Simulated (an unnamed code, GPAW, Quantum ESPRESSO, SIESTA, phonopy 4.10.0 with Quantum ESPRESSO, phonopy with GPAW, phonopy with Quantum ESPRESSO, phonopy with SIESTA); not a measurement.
# LiMgI3 (Pm-3m): zone-centre modes from displaced atoms

Aim: the zone-centre modes of LiMgI3 (Pm-3m) from the forces on displaced atoms, in more than one program.

Program: Quantum ESPRESSO 7.5. Level of theory: DFT LDA, scalar-relativistic, plane waves, PseudoDojo norm-conserving pseudopotentials (first level). Results are calculated unless marked as measured.

The structure was built from a prototype and need not be the compound's stable phase.

### Step 1. The structure

Symmetry: Pm-3m, No. 221, cubic system. The conventional cell has a = 5.723 Å, b = 5.723 Å, c = 5.723 Å, α = 90.00°, β = 90.00°, γ = 90.00°. Nearest to Li lie 12 I at 4.05 Å. Nearest to Mg lie 6 I at 2.86 Å. I has 2 Mg at 2.86 Å nearest. Farther neighbours and most contacts between anions are not listed.

### Step 2. A probe with smearing

A cheap run with smearing and empty bands tells whether the crystal has a gap, which sets the smearing width and the k meshes later on.

This step: DFT LDA, scalar-relativistic, plane waves, PAW; PAW set soft_1 (unnamed code).

Contents of input.yaml:

```yaml
crystal:
  lattice:
    - [5.7232, 0.0, 0.0]
    - [0.0, 5.7232, 0.0]
    - [0.0, 0.0, 5.7232]
  atoms:
    - { symbol: Li, position: [0.0, 0.0, 0.0] }
    - { symbol: Mg, position: [0.5, 0.5, 0.5] }
    - { symbol: I, position: [0.5, 0.5, 0.0] }
    - { symbol: I, position: [0.5, 0.0, 0.5] }
    - { symbol: I, position: [0.0, 0.5, 0.5] }
kpoints:
  mp_grid: { grid: [4, 4, 4] }
hamiltonian:
  xc: lda
  pseudopotentials: { kind: paw, paw: { folder: soft_1 }, xc_functional: pbe }
scf:
  occupations: { method: gaussian, width: 0.1 }
output:
  forces: true
  stress: true
  eigenvalues: true
```

On the command line:

```bash
dft run input.yaml --threads 4 --pin off --max-ram 9216MiB --backend cpu --events-out ev --progress --plain --runs-dir out
```

Numbers of over 12 decimals in the logs are rounded to 6 here.

Log:

```text
Engine: dft, x86_64-unknown-linux-gnu
Pseudopotentials: kind: paw
Pseudopotential: Li, paw, valence charge 3, recommended cutoff 420 eV (normal), soft_1/Li.paw
Pseudopotential: Mg, paw, valence charge 10, recommended cutoff 420 eV (normal), soft_1/Mg.paw
Pseudopotential: I, paw, valence charge 17, recommended cutoff 420 eV (normal), soft_1/I.paw
Functional definition: SPW92
  exchange = slater_x
  correlation = pw_c
Crystal: 5 atoms, lattice volume = 187.464 Å³
Basis set: ecut = 420 eV, 3743 PW (Γ)
Bands: 39, of which v1, the nominal top of the filled ones, is band 32 counted from 1 (31 counted from 0)
Symmetry: 48 space group operations
Space group: Pm-3m (ITA 221), of the structure as read, at distance tolerance 5.7e-5 Å
k-points: 10 of 64
Non-local potential: Li, projectors of the file, l = 0: 3, l = 1: 2, l = 2: 1
Non-local potential: Mg, projectors of the file, l = 0: 3, l = 1: 2, l = 2: 1
[...]
--- Forces (eV/Å), atoms counted from 1 ---
  atom   1  Li    -0.00000000    -0.00000000     0.00000000
  atom   2  Mg     0.00000000    -0.00000000    -0.00000000
  atom   3  I      0.00000000    -0.00000000    -0.00000000
  atom   4  I     -0.00000000    -0.00000000     0.00000000
  atom   5  I      0.00000000     0.00000000     0.00000000
  max |Σ_I F_I| component: 1.17e-28 eV/Å
--- Stress (GPa, compression-positive) ---
       -1.069494       0.000000       0.000000
        0.000000      -1.069494       0.000000
        0.000000       0.000000      -1.069494
  P = ⅓ Tr σ = -1.0695 GPa (-10.695 kbar)
--- Band table (eV; the first three rows and the last of 10) ---
  k-point 0: bands = [... 28 lower, 2.5652, 2.8801, 2.8801, 2.8801, 4.5552, 5.6668, 8.7143, 8.7143, ... 2 higher]
  k-point 1: bands = [... 28 lower, 2.3317, 2.4303, 2.7944, 2.7944, 5.3697, 6.4574, 8.2644, 8.8552, ... 2 higher]
  k-point 2: bands = [... 28 lower, 2.0050, 2.3064, 2.7894, 2.7894, 6.6935, 7.0645, 7.4820, 8.6950, ... 2 higher]
  k-point 9: bands = [... 28 lower, 2.4034, 3.4893, 3.4893, 3.4893, 5.8239, 7.8223, 7.8223, 7.8223, ... 2 higher]
[key lines of the parts left out:]
SCF converged after 8 iterations
Free energy (F): -24175.031209 eV
Fermi energy:    4.030531 eV
```

Wall time 1.5 s (4 threads of Intel Xeon at 2.70GHz, shared host); peak memory 0.49 GiB.

Numbers from this step:

| Quantity | Value |
| --- | --- |
| pressure | -1.069 GPa |
| gap on the k-mesh | 1.066 eV |
| volume per atom | 37.49 Å³ |

A gap of 1.1 eV opens on this mesh, so the crystal is taken as an insulator; the start stands at -1.1 GPa.

### Step 3. The level's own cell, Quantum ESPRESSO LDA

A level has its own equilibrium cell, which is sought here; levels that aren't relaxed below take the first one's cell. Plane waves with PseudoDojo NC potentials: the basis doesn't move with the atoms and converges with the cutoff.

This step: DFT LDA, scalar-relativistic, plane waves, PseudoDojo norm-conserving pseudopotentials (Quantum ESPRESSO 7.5).

Contents of relax.py:

```python
import os
import numpy as np
from ase.io import read, write
from ase.calculators.espresso import Espresso, EspressoProfile
from ase.constraints import FixSymmetry
from ase.optimize import BFGS
from ase.filters import FrechetCellFilter

def calculator(label):
    return Espresso(profile=EspressoProfile(command='mpirun -n 4 pw.x -nk 4', pseudo_dir=os.path.abspath('pseudo')), directory=label,
                    pseudopotentials={'Li': 'Li.upf', 'Mg': 'Mg.upf', 'I': 'I.upf'}, kpts=(4, 4, 4),
                    input_data=dict(ecutwfc=88.0, ecutrho=352.0, occupations='smearing', smearing='gaussian', degauss=0.002, conv_thr=1e-10,
                                    mixing_beta=0.7, electron_maxstep=200, tprnfor=True, tstress=True, disk_io='none'))

atoms = read('POSCAR')
atoms.set_constraint(FixSymmetry(atoms, symprec=1e-3))
atoms.calc = calculator('relax')
opt = BFGS(FrechetCellFilter(atoms), trajectory='relax.traj')
if not opt.run(fmax=0.002, steps=80):
    raise RuntimeError('relaxation not converged')
print('cell', atoms.cell.cellpar().round(4), 'volume per atom', round(atoms.get_volume() / len(atoms), 4))
```

Contents of POSCAR:

```
Li Mg I 
 1.0000000000000000
     5.7232000000000003    0.0000000000000000    0.0000000000000000
     0.0000000000000000    5.7232000000000003    0.0000000000000000
     0.0000000000000000    0.0000000000000000    5.7232000000000003
 Li  Mg  I  
   1   1   3
Direct
  0.0000000000000000  0.0000000000000000  0.0000000000000000
  0.4999999999999999  0.4999999999999999  0.4999999999999999
  0.4999999999999999  0.4999999999999999  0.0000000000000000
  0.4999999999999999  0.0000000000000000  0.4999999999999999
  0.0000000000000000  0.4999999999999999  0.4999999999999999
```

On the command line:

```bash
python relax.py
```

Log:

```text
[clock times left out]
Step          Energy          fmax
BFGS:    0    -2873.141565        0.241245
BFGS:    1    -2873.143997        0.231437
BFGS:    2    -2873.170683        0.015344
BFGS:    3    -2873.170811        0.000919
cell [ 5.6327  5.6327  5.6327 90.     90.     90.    ] volume per atom 35.7417
```

Relaxation path:

```tsv
step	energy less that of the first step (eV)	volume (Å³)
1	0.0000	187.46
2	-0.0024	187.08
3	-0.0291	178.17
4	-0.0292	178.71
```

```tsv
conventional cell, symmetrised	before	after	change
a (Å)	5.723	5.633	-1.6 %
b (Å)	5.723	5.633	-1.6 %
c (Å)	5.723	5.633	-1.6 %
volume (Å³/atom)	37.49	35.74	-4.7 %
```

The relaxed structure:

```
Li Mg I
1.0
     5.63268    0.00000    0.00000
     0.00000    5.63268    0.00000
     0.00000    0.00000    5.63268
Li Mg I
1 1 3
Direct
  0.00000 0.00000 0.00000
  0.50000 0.50000 0.50000
  0.50000 0.50000 0.00000
  0.50000 0.00000 0.50000
  0.00000 0.50000 0.50000
```

Worked out from the results:

| Property | Result |
| --- | --- |
| volume per atom | 35.74 Å³ |

The cutoff is raised for this step, since the stress converges more slowly than the forces and a low one would shrink the cell.

### Step 4. Forces on displaced atoms, Quantum ESPRESSO LDA (own cell)

At the zone centre all cells move alike, so single atoms of the unit cell are moved, by 0.02 Å along the few directions that symmetry leaves unlike.

Contents of forces.py:

```python
import os
import numpy as np
from ase.io import read, write
from ase.calculators.espresso import Espresso, EspressoProfile
from glob import glob

def calculator(label):
    return Espresso(profile=EspressoProfile(command='mpirun -n 4 pw.x -nk 4', pseudo_dir=os.path.abspath('pseudo')), directory=label,
                    pseudopotentials={'Li': 'Li.upf', 'Mg': 'Mg.upf', 'I': 'I.upf'}, kpts=(4, 4, 4),
                    input_data=dict(ecutwfc=76.0, ecutrho=304.0, occupations='smearing', smearing='gaussian', degauss=0.002, conv_thr=1e-10,
                                    mixing_beta=0.7, electron_maxstep=200, tprnfor=True, tstress=False, disk_io='none'))

forces = []
for name in sorted(glob('POSCAR-*')):
    atoms = read(name, format='vasp')
    atoms.calc = calculator(name.replace('POSCAR', 'disp'))
    forces.append(atoms.get_forces())
    print(name, 'energy', round(atoms.get_potential_energy(), 6), 'eV  largest force', round(float(abs(forces[-1]).max()), 5), 'eV/A', flush=True)
np.save('forces.npy', np.array(forces))
```

Contents of POSCAR:

```
Li Mg I 
 1.0000000000000000
     5.6326814000000009    0.0000000000000000    0.0000000000000000
     0.0000000000000000    5.6326814000000009    0.0000000000000000
     0.0000000000000000    0.0000000000000000    5.6326814000000009
 Li  Mg  I  
   1   1   3
Direct
  0.0000000000000000  0.0000000000000000  0.0000000000000000
  0.5000000000000000  0.5000000000000000  0.5000000000000000
  0.5000000000000000  0.5000000000000000  0.0000000000000000
  0.5000000000000000  0.0000000000000000  0.5000000000000000
  0.0000000000000000  0.5000000000000000  0.5000000000000000
```

Contents of displace.py:

```python
import phonopy
from phonopy.interface.calculator import read_crystal_structure, write_supercells_with_displacements

cell, info = read_crystal_structure('POSCAR', interface_mode='vasp')
ph = phonopy.Phonopy(cell, supercell_matrix=[1, 1, 1], primitive_matrix='P')
ph.generate_displacements(distance=0.02)
write_supercells_with_displacements('vasp', ph.supercell, ph.supercells_with_displacements)
ph.save('phonopy_disp.yaml')
print(len(ph.supercells_with_displacements), 'displaced supercells of', len(ph.supercell), 'atoms')
```

On the command line:

```bash
python displace.py
python forces.py
```

Log:

```text
POSCAR-001 energy -2873.163988 eV  largest force 0.01428 eV/A
POSCAR-002 energy -2873.163312 eV  largest force 0.06916 eV/A
POSCAR-003 energy -2873.163287 eV  largest force 0.07943 eV/A
```

The largest force components lie between 0.014 and 0.079 eV/Å.

### Step 5. Force constants by phonopy, Quantum ESPRESSO LDA (own cell)

Forces over shifts give the constants, symmetry fills in the rest, and the drift of the forces is removed so that the acoustic modes vanish at Γ.

Contents of phonons.py:

```python
import numpy as np
import phonopy

ph = phonopy.load('phonopy_disp.yaml', produce_fc=False, is_nac=False)
f = np.load('forces.npy')
ph.forces = f - f.mean(axis=1, keepdims=True)
ph.produce_force_constants()
ph.symmetrize_force_constants()
ph.run_qpoints([[0, 0, 0]])
print('THz', np.round(ph.qpoints.frequencies[0], 3))
ph.set_irreps([0, 0, 0], degeneracy_tolerance=0.05)
ph.show_irreps()
```

On the command line:

```bash
python phonons.py
```

Log:

```text
THz [-5.091 -5.091 -5.091 -0.747 -0.747 -0.747 -0.     0.     0.     1.572
  1.572  1.572  6.015  6.015  6.015]

-------------------------------
  Irreducible representations
-------------------------------
q-point: [0. 0. 0.]
Point group: m-3m
Point group at q-point: m-3m

Original rotation matrices:

     1         2         3         4         5         6
 --------  --------  --------  --------  --------  --------
  1  0  0  -1  0  0   0 -1  0   0  1  0  -1  0  0   1  0  0
  0  1  0   0 -1  0   1  0  0  -1  0  0   0 -1  0   0  1  0
  0  0  1   0  0 -1   0  0  1   0  0 -1   0  0  1   0  0 -1

     7         8         9        10        11        12
 --------  --------  --------  --------  --------  --------
  0  1  0   0 -1  0   1  0  0  -1  0  0   0 -1  0   0  1  0
 -1  0  0   1  0  0   0 -1  0   0  1  0  -1  0  0   1  0  0
  0  0  1   0  0 -1   0  0 -1   0  0  1   0  0 -1   0  0  1

    13        14        15        16        17        18
 --------  --------  --------  --------  --------  --------
 -1  0  0   1  0  0   0  1  0   0 -1  0   0  0  1   0  0 -1
  0  1  0   0 -1  0   1  0  0  -1  0  0   1  0  0  -1  0  0
  0  0 -1   0  0  1   0  0 -1   0  0  1   0  1  0   0 -1  0

    19        20        21        22        23        24
 --------  --------  --------  --------  --------  --------
  0  0  1   0  0 -1   0  0  1   0  0 -1   0  0  1   0  0 -1
  0 -1  0   0  1  0  -1  0  0   1  0  0   0  1  0   0 -1  0
  1  0  0  -1  0  0   0 -1  0   0  1  0  -1  0  0   1  0  0

    25        26        27        28        29        30
 --------  --------  --------  --------  --------  --------
  0  0 -1   0  0  1   0  0 -1   0  0  1   0  0 -1   0  0  1
  1  0  0  -1  0  0   0 -1  0   0  1  0  -1  0  0   1  0  0
  0 -1  0   0  1  0  -1  0  0   1  0  0   0  1  0   0 -1  0

    31        32        33        34        35        36
 --------  --------  --------  --------  --------  --------
  0  0 -1   0  0  1   0  1  0   0 -1  0   1  0  0  -1  0  0
[...]
37        38        39        40        41        42
 --------  --------  --------  --------  --------  --------
[...]
43        44        45        46        47        48
 --------  --------  --------  --------  --------  --------
[...]
Transformation matrix:

 1.000  0.000  0.000
 0.000  1.000  0.000
 0.000  0.000  1.000

Rotation matrices after transformation matrix:

     E         i        C4        S4       C4^2       sgh
 --------  --------  --------  --------  --------  --------
[...]
C4        S4       C4^2       sgh       C2        sgd
 --------  --------  --------  --------  --------  --------
[...]
C4^2       sgh       C2        sgd       C3        S6
 --------  --------  --------  --------  --------  --------
[...]
C2        sgd       C3        S6        C4        S4
 --------  --------  --------  --------  --------  --------
[...]
C3        S6        C2        sgd       C3        S6
 --------  --------  --------  --------  --------  --------
[...]
C4        S4        C3        S6        C4        S4
 --------  --------  --------  --------  --------  --------
[...]
0  1  0   0 -1  0   0  0  1   0  0 -1   0  0  1   0  0 -1
  1  0  0  -1  0  0   1  0  0  -1  0  0   0 -1  0   0  1  0

    C3        S6        C2        sgd       C3        S6
 --------  --------  --------  --------  --------  --------
  0 -1  0   0  1  0  -1  0  0   1  0  0   0 -1  0   0  1  0
  0  0  1   0  0 -1   0  0  1   0  0 -1   0  0 -1   0  0  1
 -1  0  0   1  0  0   0  1  0   0 -1  0   1  0  0  -1  0  0

    C2        sgd       C3        S6        C4        S4
 --------  --------  --------  --------  --------  --------
 -1  0  0   1  0  0   0  1  0   0 -1  0   1  0  0  -1  0  0
  0  0 -1   0  0  1   0  0 -1   0  0  1   0  0 -1   0  0  1
  0 -1  0   0  1  0  -1  0  0   1  0  0   0  1  0   0 -1  0

Character table:

  1 (  -5.091): T1u
    ( 3,   0.0) ( 3, 180.0) ( 1,   0.0) ( 1, 180.0) ( 1, 180.0) ( 1,   0.0)
    ( 1,   0.0) ( 1, 180.0) ( 1, 180.0) ( 1,   0.0) ( 1, 180.0) ( 1,   0.0)
    ( 1, 180.0) ( 1,   0.0) ( 1, 180.0) ( 1,   0.0) ( 0,   0.0) ( 0,   0.0)
    ( 1, 180.0) ( 1,   0.0) ( 0,   0.0) ( 0,   0.0) ( 1,   0.0) ( 1, 180.0)
    ( 0,   0.0) ( 0,   0.0) ( 1, 180.0) ( 1,   0.0) ( 0,   0.0) ( 0,   0.0)
    ( 1,   0.0) ( 1, 180.0) ( 0,   0.0) ( 0,   0.0) ( 1,   0.0) ( 1, 180.0)
    ( 0,   0.0) ( 0,   0.0) ( 1, 180.0) ( 1,   0.0) ( 0,   0.0) ( 0,   0.0)
    ( 1, 180.0) ( 1,   0.0) ( 0,   0.0) ( 0,   0.0) ( 1,   0.0) ( 1, 180.0)

  4 (  -0.747): T2u
    ( 3,   0.0) ( 3, 180.0) ( 1, 180.0) ( 1,   0.0) ( 1, 180.0) ( 1,   0.0)
    ( 1, 180.0) ( 1,   0.0) ( 1, 180.0) ( 1,   0.0) ( 1,   0.0) ( 1, 180.0)
    ( 1, 180.0) ( 1,   0.0) ( 1,   0.0) ( 1, 180.0) ( 0,   0.0) ( 0,   0.0)
    ( 1,   0.0) ( 1, 180.0) ( 0,   0.0) ( 0,   0.0) ( 1, 180.0) ( 1,   0.0)
    ( 0,   0.0) ( 0,   0.0) ( 1,   0.0) ( 1, 180.0) ( 0,   0.0) ( 0,   0.0)
    ( 1, 180.0) ( 1,   0.0) ( 0,   0.0) ( 0,   0.0) ( 1, 180.0) ( 1,   0.0)
    ( 0,   0.0) ( 0,   0.0) ( 1,   0.0) ( 1, 180.0) ( 0,   0.0) ( 0,   0.0)
    ( 1,   0.0) ( 1, 180.0) ( 0,   0.0) ( 0,   0.0) ( 1, 180.0) ( 1,   0.0)

  7 (   0.000): T1u
[...]
10 (   1.572): T1u
[...]
13 (   6.015): T1u
    ( 3,   0.0) ( 3, 180.0) ( 1,   0.0) ( 1, 180.0) ( 1, 180.0) ( 1,   0.0)
    ( 1,   0.0) ( 1, 180.0) ( 1, 180.0) ( 1,   0.0) ( 1, 180.0) ( 1,   0.0)
    ( 1, 180.0) ( 1,   0.0) ( 1, 180.0) ( 1,   0.0) ( 0,   0.0) ( 0,   0.0)
    ( 1, 180.0) ( 1,   0.0) ( 0,   0.0) ( 0,   0.0) ( 1,   0.0) ( 1, 180.0)
    ( 0,   0.0) ( 0,   0.0) ( 1, 180.0) ( 1,   0.0) ( 0,   0.0) ( 0,   0.0)
    ( 1,   0.0) ( 1, 180.0) ( 0,   0.0) ( 0,   0.0) ( 1,   0.0) ( 1, 180.0)
    ( 0,   0.0) ( 0,   0.0) ( 1, 180.0) ( 1,   0.0) ( 0,   0.0) ( 0,   0.0)
    ( 1, 180.0) ( 1,   0.0) ( 0,   0.0) ( 0,   0.0) ( 1,   0.0) ( 1, 180.0)
```

Worked out from the results:

```
highest optical zone-centre mode (no LO-TO term) : 200.6 cm⁻¹
lowest optical zone-centre mode                  : -169.8 cm⁻¹
```

No LO-TO term; unit eigenvectors of the mass-weighted matrix. The modes at Γ (shares of kinetic energy by element, %) (negative means imaginary):

```tsv
mode	frequency (cm⁻¹)	symmetry	Li %	Mg %	I %
1	-169.8	T1u	97	0	3
2	-169.8	T1u	97	0	3
3	-169.8	T1u	97	0	3
4	-24.9	T2u	0	0	100
5	-24.9	T2u	0	0	100
6	-24.9	T2u	0	0	100
7	0.0	T1u	2	6	92
8	0.0	T1u	2	6	92
9	0.0	T1u	2	6	92
10	52.4	T1u	1	22	76
11	52.4	T1u	1	22	76
12	52.4	T1u	1	22	76
13	200.6	T1u	0	72	28
14	200.6	T1u	0	72	28
15	200.6	T1u	0	72	28
```

Displacements in mode 1 (-169.8 cm⁻¹), the largest set to 1:
```
Li1  0.00 -0.01  1.00
Mg2  0.00  0.00  0.01
I3   0.00  0.00  0.00
I4   0.00  0.00 -0.03
I5   0.00  0.00 -0.03
```

Displacements in mode 10 (52.4 cm⁻¹), the largest set to 1:
```
Li1  0.01 -0.05 -0.48
Mg2 -0.02  0.10  1.00
I3   0.01 -0.04  0.60
I4   0.01  0.06 -0.38
I5  -0.01 -0.04 -0.38
```

The lowest optical mode at Γ is imaginary, 170i cm⁻¹.

### Step 6. Displaced cells, GPAW LDA dzp

Atomic orbitals (dzp) on a grid make a smaller and less complete basis than plane waves.

This step: DFT LDA, scalar-relativistic, numerical atomic orbitals (dzp), GPAW PAW setups (GPAW 26.7.0).

Contents of forces.py:

```python
import os
import numpy as np
from ase.io import read, write
from gpaw import GPAW, FermiDirac
from glob import glob
from ase.parallel import parprint, world

def calculator(label):
    return GPAW(mode='lcao', basis='dzp', h=0.14, xc='LDA', kpts={'size': (4, 4, 4), 'gamma': True},
                occupations=FermiDirac(0.01), convergence={'density': 1e-7}, maxiter=200, txt=label + '.txt')

forces = []
for name in sorted(glob('POSCAR-*')):
    atoms = read(name, format='vasp')
    atoms.calc = calculator(name.replace('POSCAR', 'disp'))
    forces.append(atoms.get_forces())
    parprint(name, 'energy', round(atoms.get_potential_energy(), 6), 'eV  largest force', round(float(abs(forces[-1]).max()), 5), 'eV/A', flush=True)
if world.rank == 0:
    np.save('forces.npy', np.array(forces))
```

POSCAR is that of step 4.

displace.py is that of step 4.

On the command line:

```bash
python displace.py
mpirun -n 4 gpaw python forces.py
```

Log:

```text
POSCAR-001 energy -12.706234 eV  largest force 0.01504 eV/A
POSCAR-002 energy -12.705481 eV  largest force 0.08834 eV/A
POSCAR-003 energy -12.705653 eV  largest force 0.08646 eV/A
```

Numbers from this step:

```yaml
net_force_left_over_by_displaced_cell: 0.00186, 0.00328, 0.00821 eV/Å
```

The largest force components lie between 0.015 and 0.088 eV/Å. The forces don't sum to zero: up to 0.0082 eV/Å is left over, a ripple of the grid that the frequencies inherit.

(Continued in part 2 of 2.)

[Host names and launcher messages were left out of these logs when they were recorded.]

[Logs are printed without paths, hosts, clocks, repeated set-up lines and the standing remarks that a program may print on its own settings, such as how far it seeks lower states.]

[Hosts, paths, dates, database ids (printed as entryN), source tags and the programs' standing remarks are cut or masked in the printed files.]
